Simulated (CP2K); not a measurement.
# Near-edge X-ray absorption of 3-ethynylthiophene by TDDFT, part 2 of 2

Wanted: line positions and strengths at the C K edge of 3-ethynylthiophene.

CP2K 2026.2; core excitations of 3-ethynylthiophene by linear-response TDDFT with core-valence separation.

So far. Step 2 (Geometry): The optimisation converged. Bond lengths (Å): C1–C2 1.215, C2–C3 1.420, C3–C4 1.436, C3–C7 1.390, C4–C5 1.372, C5–S6 1.720, S6–C7 1.710, C–H 1.069 to 1.087.

## 4. GW2X correction, C K edge

Level of this step: core excitations by linear-response TDDFT with core-valence separation, all-electron GAPW, PBEh(45%), GW2X correction of the core level (CP2K).

Changed: GW2X switched on. The orbitals of the earlier run with this functional and basis are copied in, so most of the SCF is skipped.

Input file run.inp:

```
&GLOBAL
  PROJECT mol
  RUN_TYPE ENERGY
  PRINT_LEVEL LOW
  PREFERRED_DIAG_LIBRARY SCALAPACK
&END GLOBAL
&FORCE_EVAL
  &DFT
    BASIS_SET_FILE_NAME EMSL_BASIS_SETS
    POTENTIAL_FILE_NAME POTENTIAL
    AUTO_BASIS RI_XAS MEDIUM
    CHARGE 0
    &MGRID
      CUTOFF 300
      REL_CUTOFF 50
      NGRIDS 5
    &END MGRID
    &QS
      METHOD GAPW
    &END QS
    &POISSON
      PERIODIC NONE
      PSOLVER WAVELET
    &END POISSON
    &SCF
      SCF_GUESS RESTART
      EPS_SCF 1.0E-07
      MAX_SCF 60
    &END SCF
    &XC
      &XC_FUNCTIONAL
        &HYB_GGA_XC_PBEH
          _BETA 0.45
        &END HYB_GGA_XC_PBEH
      &END XC_FUNCTIONAL
      &HF
        FRACTION 0.45
        &MEMORY
          MAX_MEMORY 4800
        &END MEMORY
      &END HF
    &END XC
    &XAS_TDP
      &DONOR_STATES
        DEFINE_EXCITED BY_INDEX
        ATOM_LIST 1 2 3 4 5 7
        STATE_TYPES 1s 1s 1s 1s 1s 1s
        N_SEARCH 11
        LOCALIZE
      &END DONOR_STATES
      TAMM_DANCOFF T
      N_EXCITED 30
      GRID C 150 200
      &KERNEL
        RI_REGION 3
        &XC_FUNCTIONAL
          &HYB_GGA_XC_PBEH
            _BETA 0.45
          &END HYB_GGA_XC_PBEH
        &END XC_FUNCTIONAL
        &EXACT_EXCHANGE
          FRACTION 0.45
        &END EXACT_EXCHANGE
      &END KERNEL
      &GW2X
      &END GW2X
    &END XAS_TDP
    &LOCALIZE
    &END LOCALIZE
  &END DFT
  &SUBSYS
    &CELL
      ABC 14 14 14
      PERIODIC NONE
    &END CELL
    &TOPOLOGY
      &CENTER_COORDINATES
      &END CENTER_COORDINATES
    &END TOPOLOGY
    &COORD
      C     2.169808    1.122454   -1.456856
      C     1.248801    0.686993   -0.794132
      C     0.176414    0.183662   -0.010996
      C    -0.609270   -0.970057   -0.347066
      C    -1.582776   -1.232271    0.583616
      S    -1.556617   -0.090461    1.869040
      C    -0.241055    0.759030    1.182978
      H     2.981948    1.505402   -2.037811
      H    -0.446577   -1.566254   -1.241498
      H    -2.314795   -2.033960    0.583555
      H     0.174119    1.635461    1.669169
    &END COORD
    &KIND C
      BASIS_SET aug-cc-pVDZ
      POTENTIAL ALL
    &END KIND
    &KIND S
      BASIS_SET aug-cc-pVDZ
      POTENTIAL ALL
    &END KIND
    &KIND H
      BASIS_SET aug-cc-pVDZ
      POTENTIAL ALL
    &END KIND
  &END SUBSYS
&END FORCE_EVAL
```

Run with:

```
$ OMP_NUM_THREADS=2 cp2k.psmp -i run.inp -o run.out
```

Numbers of over 12 decimals in the logs are rounded to 6 here.

What it wrote:

```text
 [... SCF ...]
 Total energy:                                              -628.809795
 [...]
  # Start of calculations for donor state of type 1s for atom   4 of kind C
    The following localized MO(s) have been associated with the donor state(s)
    based on the overlap with the components of a minimal STO basis:
                                             Spin   MO index     overlap(sum)
                                                1          5          0.97233
    The next best overlap for spin 1 is 0.00000 for MO with index    1
    Mulliken population analysis retricted to the associated MO(s) yields:
                                                  Spin  MO index     charge
                                                     1         5      0.970
    - GW2X correction for donor MO with spin  1 and MO index    5:
                             iteration                convergence (eV)
                                     1                       11.186514
                                     2                        2.188581
                                     3                        0.032400
                                     4                        0.000006
      Final GW2X shift for this donor MO (eV):   5.696261
    Calculations done:
    First singlet XAS excitation energy (eV):                287.451451
    Ionization potentials for XPS (GW2X):                    292.176283
  # Start of calculations for donor state of type 1s for atom   7 of kind C
    The following localized MO(s) have been associated with the donor state(s)
    based on the overlap with the components of a minimal STO basis:
                                             Spin   MO index     overlap(sum)
                                                1          2          0.97367
    The next best overlap for spin 1 is 0.00000 for MO with index    1
    Mulliken population analysis retricted to the associated MO(s) yields:
                                                  Spin  MO index     charge
                                                     1         2      0.972
    - GW2X correction for donor MO with spin  1 and MO index    2:
                             iteration                convergence (eV)
[...]
Final GW2X shift for this donor MO (eV):   5.101226
    Calculations done:
    First singlet XAS excitation energy (eV):                286.710556
    Ionization potentials for XPS (GW2X):                    292.234708
  # Computing the RI 3-center Exchange integrals for batch    2(/   3) of 2 atoms of kind: C
  # Start of calculations for donor state of type 1s for atom   3 of kind C
    The following localized MO(s) have been associated with the donor state(s)
    based on the overlap with the components of a minimal STO basis:
                                             Spin   MO index     overlap(sum)
[...]
The following localized MO(s) have been associated with the donor state(s)
    based on the overlap with the components of a minimal STO basis:
                                             Spin   MO index     overlap(sum)
[...]
The next best overlap for spin 1 is 0.00000 for MO with index    1
    Mulliken population analysis retricted to the associated MO(s) yields:
                                                  Spin  MO index     charge
[...]
- GW2X correction for donor MO with spin  1 and MO index    3:
                             iteration                convergence (eV)
[...]
Final GW2X shift for this donor MO (eV):   5.207401
    Calculations done:
    First singlet XAS excitation energy (eV):                287.122853
    Ionization potentials for XPS (GW2X):                    292.243934
  # Computing the RI 3-center Exchange integrals for batch    3(/   3) of 2 atoms of kind: C
  # Start of calculations for donor state of type 1s for atom   1 of kind C
    The following localized MO(s) have been associated with the donor state(s)
    based on the overlap with the components of a minimal STO basis:
                                             Spin   MO index     overlap(sum)
[...]
The next best overlap for spin 1 is 0.00000 for MO with index    1
    Mulliken population analysis retricted to the associated MO(s) yields:
                                                  Spin  MO index     charge
[...]
- GW2X correction for donor MO with spin  1 and MO index    7:
                             iteration                convergence (eV)
[...]
Final GW2X shift for this donor MO (eV):   5.854649
    Calculations done:
    First singlet XAS excitation energy (eV):                287.495676
    Ionization potentials for XPS (GW2X):                    291.948305
  # Start of calculations for donor state of type 1s for atom   2 of kind C
    The following localized MO(s) have been associated with the donor state(s)
    based on the overlap with the components of a minimal STO basis:
                                             Spin   MO index     overlap(sum)
                                                1          6          0.98471
    The next best overlap for spin 1 is 0.00000 for MO with index    1
    Mulliken population analysis retricted to the associated MO(s) yields:
                                                  Spin  MO index     charge
                                                     1         6      0.984
    - GW2X correction for donor MO with spin  1 and MO index    6:
                             iteration                convergence (eV)
[...]
3                        0.032100
                                     4                        0.000006
      Final GW2X shift for this donor MO (eV):   5.752322
    Calculations done:
    First singlet XAS excitation energy (eV):                287.682605
    Ionization potentials for XPS (GW2X):                    292.116757
  !===========================================================================!
  !     End of TDDFPT driven X-rays absorption spectroscopy calculations      !
  !===========================================================================!
 ENERGY| Total FORCE_EVAL ( QS ) energy [hartree]           -626.992646
```

Run time: 100 s. Hardware: 2 threads of Arm Neoverse N1, shared host; peak memory 2.5 GiB.

The closing ENERGY line (-626.993 Ha) differs from the SCF total energy (-628.810 Ha); it is printed after the GW2X step and isn't used here.

Against PBEh(45%) in aug-cc-pVDZ, the leading lines move by +5.86 eV (C1, to 287.50), +5.75 eV (C2, to 287.68), +5.28 eV (C3, to 287.42), +5.70 eV (C4, to 287.45), +5.20 eV (C5, to 287.12) and +5.10 eV (C7, to 286.71).

| atom | GW2X shift (eV) | core ionisation energy (eV) | leading line (eV) | term value (eV) |
| --- | --- | --- | --- | --- |
| C1 | 5.85 | 291.95 | 287.50 | 4.45 |
| C2 | 5.75 | 292.12 | 287.68 | 4.44 |
| C3 | 5.28 | 292.28 | 287.42 | 4.86 |
| C4 | 5.70 | 292.18 | 287.45 | 4.73 |
| C5 | 5.21 | 292.24 | 287.12 | 5.12 |
| C7 | 5.10 | 292.23 | 286.71 | 5.52 |

## 5. Another basis, C K edge

Changed: basis from aug-cc-pVDZ to pc-2.

Input file run.inp:

```
&GLOBAL
  PROJECT mol
  RUN_TYPE ENERGY
  PRINT_LEVEL LOW
  PREFERRED_DIAG_LIBRARY SCALAPACK
&END GLOBAL
&FORCE_EVAL
  &DFT
    BASIS_SET_FILE_NAME EMSL_BASIS_SETS
    POTENTIAL_FILE_NAME POTENTIAL
    AUTO_BASIS RI_XAS MEDIUM
    CHARGE 0
    &MGRID
      CUTOFF 300
      REL_CUTOFF 50
      NGRIDS 5
    &END MGRID
    &QS
      METHOD GAPW
    &END QS
    &POISSON
      PERIODIC NONE
      PSOLVER WAVELET
    &END POISSON
    &SCF
      SCF_GUESS ATOMIC
      EPS_SCF 1.0E-07
      MAX_SCF 60
    &END SCF
    &XC
      &XC_FUNCTIONAL
        &HYB_GGA_XC_PBEH
          _BETA 0.45
        &END HYB_GGA_XC_PBEH
      &END XC_FUNCTIONAL
      &HF
        FRACTION 0.45
        &MEMORY
          MAX_MEMORY 4800
        &END MEMORY
      &END HF
    &END XC
    &XAS_TDP
      &DONOR_STATES
        DEFINE_EXCITED BY_INDEX
        ATOM_LIST 1 2 3 4 5 7
        STATE_TYPES 1s 1s 1s 1s 1s 1s
        N_SEARCH 11
        LOCALIZE
      &END DONOR_STATES
      TAMM_DANCOFF T
      N_EXCITED 30
      GRID C 150 200
      &KERNEL
        RI_REGION 3
        &XC_FUNCTIONAL
          &HYB_GGA_XC_PBEH
            _BETA 0.45
          &END HYB_GGA_XC_PBEH
        &END XC_FUNCTIONAL
        &EXACT_EXCHANGE
          FRACTION 0.45
        &END EXACT_EXCHANGE
      &END KERNEL
    &END XAS_TDP
    &LOCALIZE
    &END LOCALIZE
  &END DFT
  &SUBSYS
    &CELL
      ABC 14 14 14
      PERIODIC NONE
    &END CELL
    &TOPOLOGY
      &CENTER_COORDINATES
      &END CENTER_COORDINATES
    &END TOPOLOGY
    &COORD
      C     2.169808    1.122454   -1.456856
      C     1.248801    0.686993   -0.794132
      C     0.176414    0.183662   -0.010996
      C    -0.609270   -0.970057   -0.347066
      C    -1.582776   -1.232271    0.583616
      S    -1.556617   -0.090461    1.869040
      C    -0.241055    0.759030    1.182978
      H     2.981948    1.505402   -2.037811
      H    -0.446577   -1.566254   -1.241498
      H    -2.314795   -2.033960    0.583555
      H     0.174119    1.635461    1.669169
    &END COORD
    &KIND C
      BASIS_SET pc-2
      POTENTIAL ALL
    &END KIND
    &KIND S
      BASIS_SET pc-2
      POTENTIAL ALL
    &END KIND
    &KIND H
      BASIS_SET pc-2
      POTENTIAL ALL
    &END KIND
  &END SUBSYS
&END FORCE_EVAL
```

What it wrote:

```text
 [... SCF ...]
 Total energy:                                              -628.880694
 [...]
  # Start of calculations for donor state of type 1s for atom   4 of kind C
    The following localized MO(s) have been associated with the donor state(s)
    based on the overlap with the components of a minimal STO basis:
                                             Spin   MO index     overlap(sum)
                                                1          5          0.99873
[...]
Mulliken population analysis retricted to the associated MO(s) yields:
                                                  Spin  MO index     charge
                                                     1         6      1.000
    Calculations done:
    First singlet XAS excitation energy (eV):                281.587016
  !===========================================================================!
  !     End of TDDFPT driven X-rays absorption spectroscopy calculations      !
  !===========================================================================!
 ENERGY| Total FORCE_EVAL ( QS ) energy [hartree]           -628.880694
```

Wall time 4 min (2 threads); peak memory 3.8 GiB.

Against PBEh(45%) in aug-cc-pVDZ, the leading lines move by -0.37 eV (C1, to 281.27), -0.34 eV (C2, to 281.59), -0.31 eV (C3, to 281.83), -0.28 eV (C4, to 281.47), -0.32 eV (C5, to 281.60) and -0.29 eV (C7, to 281.32); the strength of C1's goes from 0.0420 to 0.0445.

| atom | energy (eV) | states | strength, one atom |
| --- | --- | --- | --- |
| C1 (bonded to C and H) | 281.27 | 1 | 0.0445 |
|  | 281.69 | 1 | 0.0508 |
|  | 284.36 | 1 | 0.0115 |
|  | 284.51 | 1 | 0.0018 |
| C2 (bonded to 2 C) | 281.59 | 1 | 0.0360 |
|  | 281.86 | 1 | 0.0543 |
|  | 284.07 | 1 | 0.0107 |
|  | 285.68 | 1 | 0.0023 |
| C3 (bonded to 3 C) | 281.83 | 1 | 0.0409 |
|  | 284.24 | 1 | 0.0038 |
|  | 284.77 | 1 | 0.0039 |
|  | 285.83 | 1 | 0.0032 |
| C4 (bonded to 2 C and H) | 281.47 | 1 | 0.0521 |
|  | 283.19 | 1 | 0.0046 |
|  | 284.56 | 1 | 0.0141 |
|  | 284.79 | 1 | 0.0111 |
| C5 (bonded to C, S and H) | 281.60 | 1 | 0.0520 |
|  | 284.00 | 1 | 0.0322 |
|  | 285.06 | 1 | 0.0189 |
|  | 286.15 | 1 | 0.0087 |
| C7 (bonded to C, S and H) | 281.32 | 1 | 0.0521 |
|  | 284.20 | 1 | 0.0287 |
|  | 285.33 | 1 | 0.0205 |
|  | 286.14 | 1 | 0.0170 |

## 6. Full TDDFT, C K edge

Changed: the Tamm–Dancoff approximation dropped. The orbitals of the earlier run with this functional and basis are copied in, so most of the SCF is skipped.

Input file run.inp:

```
&GLOBAL
  PROJECT mol
  RUN_TYPE ENERGY
  PRINT_LEVEL LOW
  PREFERRED_DIAG_LIBRARY SCALAPACK
&END GLOBAL
&FORCE_EVAL
  &DFT
    BASIS_SET_FILE_NAME EMSL_BASIS_SETS
    POTENTIAL_FILE_NAME POTENTIAL
    AUTO_BASIS RI_XAS MEDIUM
    CHARGE 0
    &MGRID
      CUTOFF 300
      REL_CUTOFF 50
      NGRIDS 5
    &END MGRID
    &QS
      METHOD GAPW
    &END QS
    &POISSON
      PERIODIC NONE
      PSOLVER WAVELET
    &END POISSON
    &SCF
      SCF_GUESS RESTART
      EPS_SCF 1.0E-07
      MAX_SCF 60
    &END SCF
    &XC
      &XC_FUNCTIONAL
        &HYB_GGA_XC_PBEH
          _BETA 0.45
        &END HYB_GGA_XC_PBEH
      &END XC_FUNCTIONAL
      &HF
        FRACTION 0.45
        &MEMORY
          MAX_MEMORY 4800
        &END MEMORY
      &END HF
    &END XC
    &XAS_TDP
      &DONOR_STATES
        DEFINE_EXCITED BY_INDEX
        ATOM_LIST 1 2 3 4 5 7
        STATE_TYPES 1s 1s 1s 1s 1s 1s
        N_SEARCH 11
        LOCALIZE
      &END DONOR_STATES
      TAMM_DANCOFF F
      N_EXCITED 30
      GRID C 150 200
      &KERNEL
        RI_REGION 3
        &XC_FUNCTIONAL
          &HYB_GGA_XC_PBEH
            _BETA 0.45
          &END HYB_GGA_XC_PBEH
        &END XC_FUNCTIONAL
        &EXACT_EXCHANGE
          FRACTION 0.45
        &END EXACT_EXCHANGE
      &END KERNEL
    &END XAS_TDP
    &LOCALIZE
    &END LOCALIZE
  &END DFT
  &SUBSYS
    &CELL
      ABC 14 14 14
      PERIODIC NONE
    &END CELL
    &TOPOLOGY
      &CENTER_COORDINATES
      &END CENTER_COORDINATES
    &END TOPOLOGY
    &COORD
      C     2.169808    1.122454   -1.456856
      C     1.248801    0.686993   -0.794132
      C     0.176414    0.183662   -0.010996
      C    -0.609270   -0.970057   -0.347066
      C    -1.582776   -1.232271    0.583616
      S    -1.556617   -0.090461    1.869040
      C    -0.241055    0.759030    1.182978
      H     2.981948    1.505402   -2.037811
      H    -0.446577   -1.566254   -1.241498
      H    -2.314795   -2.033960    0.583555
      H     0.174119    1.635461    1.669169
    &END COORD
    &KIND C
      BASIS_SET aug-cc-pVDZ
      POTENTIAL ALL
    &END KIND
    &KIND S
      BASIS_SET aug-cc-pVDZ
      POTENTIAL ALL
    &END KIND
    &KIND H
      BASIS_SET aug-cc-pVDZ
      POTENTIAL ALL
    &END KIND
  &END SUBSYS
&END FORCE_EVAL
```

What it wrote:

```text
 [... SCF ...]
 Total energy:                                              -628.809795
 [...]
  # Start of calculations for donor state of type 1s for atom   4 of kind C
    The following localized MO(s) have been associated with the donor state(s)
    based on the overlap with the components of a minimal STO basis:
                                             Spin   MO index     overlap(sum)
                                                1          5          0.97233
[...]
Mulliken population analysis retricted to the associated MO(s) yields:
                                                  Spin  MO index     charge
                                                     1         6      0.984
    Calculations done:
    First singlet XAS excitation energy (eV):                281.929739
  !===========================================================================!
  !     End of TDDFPT driven X-rays absorption spectroscopy calculations      !
  !===========================================================================!
 ENERGY| Total FORCE_EVAL ( QS ) energy [hartree]           -628.809795
```

The job ended after 85 s (2 threads; peak memory 2.4 GiB).

Against PBEh(45%) in aug-cc-pVDZ, the leading lines stay where they were.

## 7. The C K edge level by level

| level | exact exchange (%) | C1 (eV) | C2 (eV) | C3 (eV) | C4 (eV) | C5 (eV) | C7 (eV) |
| --- | --- | --- | --- | --- | --- | --- | --- |
| PBEh(45%) | 45 | 281.64 | 281.93 | 282.14 | 281.75 | 281.92 | 281.61 |
| PBEh(45%) + GW2X | 45 | 287.50 | 287.68 | 287.42 | 287.45 | 287.12 | 286.71 |

Leading lines.

## 8. Results

```json
{
  "C 1s ionisation energy, PBEh(45%) + GW2X": "C1 291.95, C2 292.12, C3 292.28, C4 292.18, C5 292.24 and C7 292.23 eV",
  "C K edge, leading lines, PBEh(45%) + GW2X": "C1 287.50 eV, C2 287.68 eV, C3 287.42 eV, C4 287.45 eV, C5 287.12 eV and C7 286.71 eV"
}
```

In words: At PBEh(45%) + GW2X the leading lines run from C7 (bonded to C, S and H) to C2 (bonded to 2 C) over 0.97 eV. Lines are vertical, at one geometry, with no vibrational structure. GW2X ionisation energies and lines can be off by 1 to 2 eV either way, and a good line position may hide errors that cancel. These values hold no scalar relativity, about 0.1 eV for C 1s. Rydberg lines, and the discretised continuum above threshold, depend on the basis and the box.

[Banner, clock and machine lines of the logs are left out without a mark of their own.]

[Logs are printed without paths, hosts, clocks, repeated set-up lines and the standing remarks that a program may print on its own settings, such as how far it seeks lower states.]

[Hosts, paths, dates, database ids (printed as entryN), source tags and the programs' standing remarks are cut or masked in the printed files.]
